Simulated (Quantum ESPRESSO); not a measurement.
# ordered Ga(1-x)Al(x)N in the cubic cell, stepped through the share x of Al, part 6 of 7

Aim: how the results for ordered Ga(1-x)Al(x)N in the cubic cell change with the share x of Al.

Quantum ESPRESSO 7.5; plane-wave DFT, LDA, GBRV ultrasoft pseudopotentials.

So far. Step 8 (Relaxing cell and ions, 0.5):  The last row is no step: it is a fresh SCF in the final cell with a new plane-wave basis, -1 meV from the row before.

### 11. Relaxing cell and ions, 0.75

System of this step: Ga(1-x)Al(x)N, x = 3/4, cubic cell. The structure is cubic, space group P-43m (No. 215). The conventional cell has a = 4.358 Å, b = 4.358 Å, c = 4.358 Å, α = 90.00°, β = 90.00°, γ = 90.00°. Nearest to Al lie 4 N at 1.89 Å. Nearest to Ga lie 4 N at 1.89 Å. Nearest to N lie 3 Al at 1.89 Å and 1 Ga at 1.89 Å. Farther neighbours and most contacts between anions are not listed.

Input file m3.relax.in:

```
&control
  prefix = 'm3.relax'
  outdir = './out'
  pseudo_dir = './pseudo'
  nstep = 60
  forc_conv_thr = 0.0004
  calculation = 'vc-relax'
/
&system
  ibrav = 0
  nat = 8
  ntyp = 3
  ecutwfc = 50
  ecutrho = 250
  occupations = 'fixed'
/
&electrons
  conv_thr = 1e-10
  mixing_beta = 0.6
  electron_maxstep = 120
/
&ions
/
&cell
  cell_dofree = 'xyz'
  press_conv_thr = 0.3
/
ATOMIC_SPECIES
  Al  26.9815  al_lda_v1.uspp.F.UPF
  Ga  69.7230  ga_lda_v1.4.uspp.F.UPF
  N   14.0070  n_lda_v1.2.uspp.F.UPF
CELL_PARAMETERS angstrom
  4.35762500000000 0.00000000000000 0.00000000000000
  0.00000000000000 4.35762500000000 0.00000000000000
  0.00000000000000 0.00000000000000 4.35762500000000
ATOMIC_POSITIONS crystal
  Al  0.000000000000 0.000000000000 0.000000000000
  Al  0.500000000000 0.500000000000 0.000000000000
  Al  0.500000000000 0.000000000000 0.500000000000
  Ga  0.000000000000 0.500000000000 0.500000000000
  N   0.250000000000 0.250000000000 0.250000000000
  N   0.750000000000 0.750000000000 0.250000000000
  N   0.750000000000 0.250000000000 0.750000000000
  N   0.250000000000 0.750000000000 0.750000000000
K_POINTS automatic
  4 4 4 0 0 0
```

Launch:

```
> OMP_NUM_THREADS=1 mpirun -n 4 pw.x -nk 4 -in m3.relax.in > m3.relax.out
```

The program printed:

```text
[banner, memory and clock lines left out]
Program PWSCF v.7.5 starts
[...]
Message from routine setup:
[...]
number of electrons       =        48.00
     number of Kohn-Sham states=           24
     kinetic-energy cutoff     =      50.0000  Ry
     charge density cutoff     =     250.0000  Ry
[...]
number of k points=    10
[...]
Dense  grid:    37385 G-vectors     FFT dimensions: (  48,  48,  48)
[...]
Starting wfcs are   40 randomized atomic wfcs
[...]
estimated scf accuracy    <       2.97262648 Ry
[...]
estimated scf accuracy    <       1.19904425 Ry
[...]
estimated scf accuracy    <       0.03151653 Ry
[...]
estimated scf accuracy    <       0.01184254 Ry
[...]
estimated scf accuracy    <       0.00316848 Ry
[...]
estimated scf accuracy    <       0.00002739 Ry
[...]
estimated scf accuracy    <       0.00002899 Ry
[...]
estimated scf accuracy    <       0.00000148 Ry
[...]
estimated scf accuracy    <       0.00000043 Ry
[...]
estimated scf accuracy    <       0.00000001 Ry
[...]
estimated scf accuracy    <          2.3E-09 Ry
[...]
highest occupied level (ev):     8.0979
!    total energy              =    -516.26953374 Ry
     estimated scf accuracy    <          6.5E-11 Ry
[...]
one-electron contribution =    -431.95004629 Ry
     hartree contribution      =     243.05826915 Ry
     xc contribution           =     -82.73327993 Ry
     ewald contribution        =    -244.64447667 Ry
     convergence has been achieved in  12 iterations
[...]
Total force =     0.083520     Total SCF correction =     0.000013
[...]
estimated scf accuracy    <       0.00169810 Ry
[...]
estimated scf accuracy    <       0.00021118 Ry
[...]
estimated scf accuracy    <       0.00000603 Ry
[...]
estimated scf accuracy    <       0.00000087 Ry
[...]
estimated scf accuracy    <       0.00000014 Ry
[...]
estimated scf accuracy    <          8.9E-09 Ry
[...]
estimated scf accuracy    <          1.4E-09 Ry
[...]
highest occupied level (ev):     7.8721
!    total energy              =    -516.27507957 Ry
     estimated scf accuracy    <          5.0E-11 Ry
[...]
one-electron contribution =    -430.68542639 Ry
     hartree contribution      =     242.01576156 Ry
     xc contribution           =     -82.63798505 Ry
     ewald contribution        =    -244.96742970 Ry
     convergence has been achieved in   8 iterations
[...]
Total force =     0.033215     Total SCF correction =     0.000021
[...]
estimated scf accuracy    <       0.00093311 Ry
[...]
estimated scf accuracy    <       0.00011051 Ry
[...]
estimated scf accuracy    <       0.00000407 Ry
[...]
estimated scf accuracy    <       0.00000032 Ry
[...]
estimated scf accuracy    <       0.00000004 Ry
[...]
estimated scf accuracy    <          2.6E-09 Ry
[...]
estimated scf accuracy    <          6.2E-10 Ry
[...]
highest occupied level (ev):     7.8764
!    total energy              =    -516.27613296 Ry
     estimated scf accuracy    <          3.2E-12 Ry
[...]
one-electron contribution =    -428.31966732 Ry
     hartree contribution      =     240.84711427 Ry
     xc contribution           =     -82.64772625 Ry
     ewald contribution        =    -246.15585365 Ry
     convergence has been achieved in   8 iterations
[...]
Total force =     0.003520     Total SCF correction =     0.000001
[...]
estimated scf accuracy    <       0.00001442 Ry
[...]
estimated scf accuracy    <       0.00000179 Ry
[...]
estimated scf accuracy    <       0.00000007 Ry
[...]
estimated scf accuracy    <          4.4E-09 Ry
[...]
estimated scf accuracy    <          4.5E-10 Ry
[...]
estimated scf accuracy    <          4.9E-11 Ry
[...]
estimated scf accuracy    <          5.1E-12 Ry
[...]
highest occupied level (ev):     7.8813
!    total energy              =    -516.27614651 Ry
     estimated scf accuracy    <          8.3E-14 Ry
[...]
one-electron contribution =    -427.99459356 Ry
     hartree contribution      =     240.69450357 Ry
     xc contribution           =     -82.65098199 Ry
     ewald contribution        =    -246.32507452 Ry
     convergence has been achieved in   8 iterations
[...]
Total force =     0.000048     Total SCF correction =     0.000001
[...]
number of electrons       =        48.00
     number of Kohn-Sham states=           24
     kinetic-energy cutoff     =      50.0000  Ry
     charge density cutoff     =     250.0000  Ry
[...]
number of k points=    10
[...]
Dense  grid:    37561 G-vectors     FFT dimensions: (  48,  48,  48)
[...]
Starting wfcs are   40 randomized atomic wfcs
[...]
estimated scf accuracy    <       3.14113568 Ry
[...]
estimated scf accuracy    <       1.44969228 Ry
[...]
estimated scf accuracy    <       0.03912829 Ry
[...]
estimated scf accuracy    <       0.00643172 Ry
[...]
estimated scf accuracy    <       0.00223031 Ry
[...]
estimated scf accuracy    <       0.00001253 Ry
[...]
estimated scf accuracy    <       0.00001591 Ry
[...]
estimated scf accuracy    <       0.00000094 Ry
[...]
estimated scf accuracy    <       0.00000029 Ry
[...]
estimated scf accuracy    <       0.00000007 Ry
[...]
estimated scf accuracy    <          1.4E-09 Ry
[...]
estimated scf accuracy    <          1.2E-09 Ry
[...]
estimated scf accuracy    <          2.3E-10 Ry
[...]
estimated scf accuracy    <          1.2E-11 Ry
[...]
estimated scf accuracy    <          1.1E-11 Ry
[...]
highest occupied level (ev):     7.8813
!    total energy              =    -516.27625702 Ry
     estimated scf accuracy    <          6.9E-14 Ry
[...]
one-electron contribution =    -427.99474985 Ry
     hartree contribution      =     240.69455702 Ry
     xc contribution           =     -82.65098967 Ry
     ewald contribution        =    -246.32507452 Ry
     convergence has been achieved in  16 iterations
[...]
Total force =     0.000050     Total SCF correction =     0.000000
[...]
```

Wall time 52 s (4 MPI ranks of Arm Neoverse N1, shared host); peak memory 0.42 GiB; 3.4 min of CPU time.

The steps of the relaxation:

| step | energy less that of the first step (eV) | largest force (eV/Å) | volume (Å³) |
| --- | --- | --- | --- |
| 1 | 0.0000 | 1.0737 | 82.75 |
| 2 | -0.0755 | 0.4270 | 84.02 |
| 3 | -0.0898 | 0.0453 | 83.82 |
| 4 | -0.0900 | 0.0006 | 83.77 |
| 5 | -0.0915 | 0.0006 | 83.77 |

| conventional cell, symmetrised | before | after | change |
| --- | --- | --- | --- |
| a (Å) | 4.358 | 4.375 | +0.4 % |
| b (Å) | 4.358 | 4.375 | +0.4 % |
| c (Å) | 4.358 | 4.375 | +0.4 % |
| volume (Å³/atom) | 10.34 | 10.47 | +1.2 % |

The atoms that moved most (Å, as changes of fractional coordinates times the final cell):

| atom | dx | dy | dz | length |
| --- | --- | --- | --- | --- |
| N8 | 0.022 | 0.022 | 0.022 | 0.039 |
| N6 | -0.022 | 0.022 | -0.022 | 0.039 |
| N7 | -0.022 | -0.022 | 0.022 | 0.039 |
| N5 | 0.022 | -0.022 | -0.022 | 0.039 |

 The last row is no step: it is a fresh SCF in the final cell with a new plane-wave basis, -2 meV from the row before.

This step gave:

```
free energy                    : -7024.2963 eV
valence top, on the run's zero : 7.881 eV
```

### 12. Ground state, 0.75

Input file m3.scf.in:

```
&control
  prefix = 'm3.scf'
  outdir = './out'
  pseudo_dir = './pseudo'
  calculation = 'scf'
  tprnfor = .true.
/
&system
  ibrav = 0
  nat = 8
  ntyp = 3
  ecutwfc = 40
  ecutrho = 200
  occupations = 'fixed'
  nbnd = 28
/
&electrons
  conv_thr = 1e-09
  mixing_beta = 0.6
  electron_maxstep = 120
/
ATOMIC_SPECIES
  Al  26.9815  al_lda_v1.uspp.F.UPF
  Ga  69.7230  ga_lda_v1.4.uspp.F.UPF
  N   14.0070  n_lda_v1.2.uspp.F.UPF
CELL_PARAMETERS angstrom
  4.37548268300000 0.00000000000000 0.00000000000000
  0.00000000000000 4.37548268300000 0.00000000000000
  0.00000000000000 0.00000000000000 4.37548268300000
ATOMIC_POSITIONS crystal
  Al  0.000000000000 0.000000000000 0.000000000000
  Al  0.500000000000 0.500000000000 0.000000000000
  Al  0.500000000000 0.000000000000 0.500000000000
  Ga  0.000000000000 0.500000000000 0.500000000000
  N   0.255104259200 0.244895740800 0.244895740800
  N   0.744895740800 0.755104259200 0.244895740800
  N   0.744895740800 0.244895740800 0.755104259200
  N   0.255104259200 0.755104259200 0.755104259200
K_POINTS automatic
  6 6 6 0 0 0
```

Launch:

```
> OMP_NUM_THREADS=1 mpirun -n 4 pw.x -nk 4 -in m3.scf.in > m3.scf.out
```

The program printed:

```text
[banner, memory and clock lines left out]
Program PWSCF v.7.5 starts
[...]
Message from routine setup:
[...]
number of electrons       =        48.00
     number of Kohn-Sham states=           28
     kinetic-energy cutoff     =      40.0000  Ry
     charge density cutoff     =     200.0000  Ry
[...]
number of k points=    20
[...]
Dense  grid:    27081 G-vectors     FFT dimensions: (  40,  40,  40)
[...]
Starting wfcs are   40 randomized atomic wfcs
[...]
estimated scf accuracy    <       3.02641924 Ry
[...]
estimated scf accuracy    <       1.45689878 Ry
[...]
estimated scf accuracy    <       0.02448460 Ry
[...]
estimated scf accuracy    <       0.00321997 Ry
[...]
estimated scf accuracy    <       0.00104441 Ry
[...]
estimated scf accuracy    <       0.00002232 Ry
[...]
estimated scf accuracy    <       0.00001223 Ry
[...]
estimated scf accuracy    <       0.00000212 Ry
[...]
estimated scf accuracy    <       0.00000011 Ry
[...]
estimated scf accuracy    <       0.00000004 Ry
[...]
estimated scf accuracy    <          2.7E-09 Ry
[...]
highest occupied, lowest unoccupied level (ev):     7.8816   11.2377
!    total energy              =    -516.27288365 Ry
     estimated scf accuracy    <          2.6E-10 Ry
[...]
one-electron contribution =    -427.99488632 Ry
     hartree contribution      =     240.69893046 Ry
     xc contribution           =     -82.65185331 Ry
     ewald contribution        =    -246.32507448 Ry
     convergence has been achieved in  12 iterations
[...]
Total force =     0.000097     Total SCF correction =     0.000036
[...]
```

The job ended after 15 s (4 MPI ranks; peak memory 0.34 GiB; 60 s of CPU time).

Read from the output:

* free energy: -7024.2504 eV
* valence top, on the run's zero: 7.882 eV
* conduction bottom, on the run's zero: 11.24 eV
* gap by band count: 3.356 eV

### 13. Complex bands with pwcond.x, 0.75

Input file m3.cbs.in:

```
&inputcond
  outdir = './out'
  prefixl = 'm3.scf'
  band_file = 'm3.cbs'
  ikind = 0
  ewind = 4.0
  epsproj = 1e-05
  nz1 = 7
  energy0 = 5.6
  denergy = -0.2
/
3
  0.00000000 0.00000000 1.00000000
  0.50000000 0.00000000 1.00000000
  0.50000000 0.50000000 1.00000000
34
```

Launch:

```
> OMP_NUM_THREADS=1 mpirun -n 4 pwcond.x -in m3.cbs.in > m3.cbs.out
```

The program printed:

```text
[banner, memory and clock lines left out]
Program PWCOND v.7.5 starts

          URL

     ./out/m3.scf.save/

     IMPORTANT: XC functional enforced from input :
     Exchange-correlation= PZ
                           (   1   1   0   0   0   0   0)
     Any further DFT definition will be discarded
     Please, verify this is what you really want

     Reading collected, re-writing distributed wavefunctions

===== INPUT FILE containing the left lead =====

     GEOMETRY:

     lattice parameter (alat)  =       8.2685  a.u.
     the volume                =     565.2942 (a.u.)^3
[...]
0.3197860  -0.0000000  -1.0000000
   0.3440825   0.0000000  -1.0000000
   0.3631788   0.0000000  -1.0000000
   0.3631788   0.0000000  -1.0000000
 Left moving states:
   k1(2pi/a)   k2(2pi/a)   E-Ef (eV)
  -0.3197860  -0.0000000  -1.0000000
  -0.3440825   0.0000000  -1.0000000
  -0.3631788   0.0000000  -1.0000000
  -0.3631788   0.0000000  -1.0000000

Note: The following floating-point exceptions are signalling: IEEE_UNDERFLOW_FLAG
Note: The following floating-point exceptions are signalling: IEEE_UNDERFLOW_FLAG
Note: The following floating-point exceptions are signalling: IEEE_UNDERFLOW_FLAG
Note: The following floating-point exceptions are signalling: IEEE_UNDERFLOW_FLAG
```

Wall time 7.3 min (4 MPI ranks); peak memory 0.38 GiB.

K across = (0, 0) in the cell's reciprocal vectors; values within 0.0025 1/Å of each other count once, columns are sorted by size at each energy, a dash where no further value was kept. Im kz of the slowest decaying states against energy, zero at the highest filled level of the SCF mesh:

| energy (eV) | decay 1 (Å⁻¹) | decay 2 (Å⁻¹) | decay 3 (Å⁻¹) |
| --- | --- | --- | --- |
| -1.00 | 0.027 | 0.03 | 0.328 |
| -0.80 | 0.341 | 0.389 | 0.439 |
| -0.60 | 0.35 | 0.409 | 0.463 |
| -0.40 | 0.355 | 0.427 | 0.484 |
| 0.00 | 0.01 | 0.019 | 0.025 |
| 0.20 | 0.124 | 0.305 | 0.467 |
| 0.40 | 0.169 | 0.354 | 0.476 |
| 0.60 | 0.199 | 0.387 | 0.485 |
| 0.80 | 0.222 | 0.412 | 0.492 |
| 1.00 | 0.238 | 0.398 | 0.464 |
| 1.20 | 0.251 | 0.375 | 0.503 |
| 1.60 | 0.264 | 0.345 | 0.481 |
| 1.80 | 0.267 | 0.329 | 0.452 |
| 2.00 | 0.266 | 0.311 | 0.421 |
| 2.20 | 0.264 | 0.292 | 0.387 |
| 2.40 | 0.259 | 0.269 | 0.348 |
| 2.60 | 0.243 | 0.255 | 0.301 |
| 2.80 | 0.211 | 0.247 | 0.505 |
| 3.00 | 0.171 | 0.209 | 0.501 |
| 3.40 | 0.116 | 0.491 | 0.587 |
| 3.60 | 0.062 | 0.485 | 0.584 |
| 3.80 | 0.478 | 0.58 | 0.761 |
| 4.00 | 0.47 | 0.575 | 0.768 |
| 4.20 | 0.461 | 0.569 | 0.775 |
| 4.40 | 0.451 | 0.562 | 0.78 |
| 4.60 | 0.44 | 0.555 | 0.784 |
| 5.00 | 0.413 | 0.538 | 0.791 |
| 5.20 | 0.398 | 0.529 | 0.793 |
| 5.40 | 0.381 | 0.519 | 0.794 |
| 5.60 | 0.361 | 0.507 | 0.795 |

(Part 6 of 7 ends here.)

[Logs are printed without paths, hosts, clocks, repeated set-up lines and the standing remarks that a program may print on its own settings, such as how far it seeks lower states.]

[Hosts, paths, dates, database ids (printed as entryN), source tags and the programs' standing remarks are cut or masked in the printed files.]

[Maps of the electrostatic potential energy from the unnamed code leave out the sawtooth potential of an applied field or a dipole correction, so their vacuum need not be flat; planar profiles and work functions include it.]
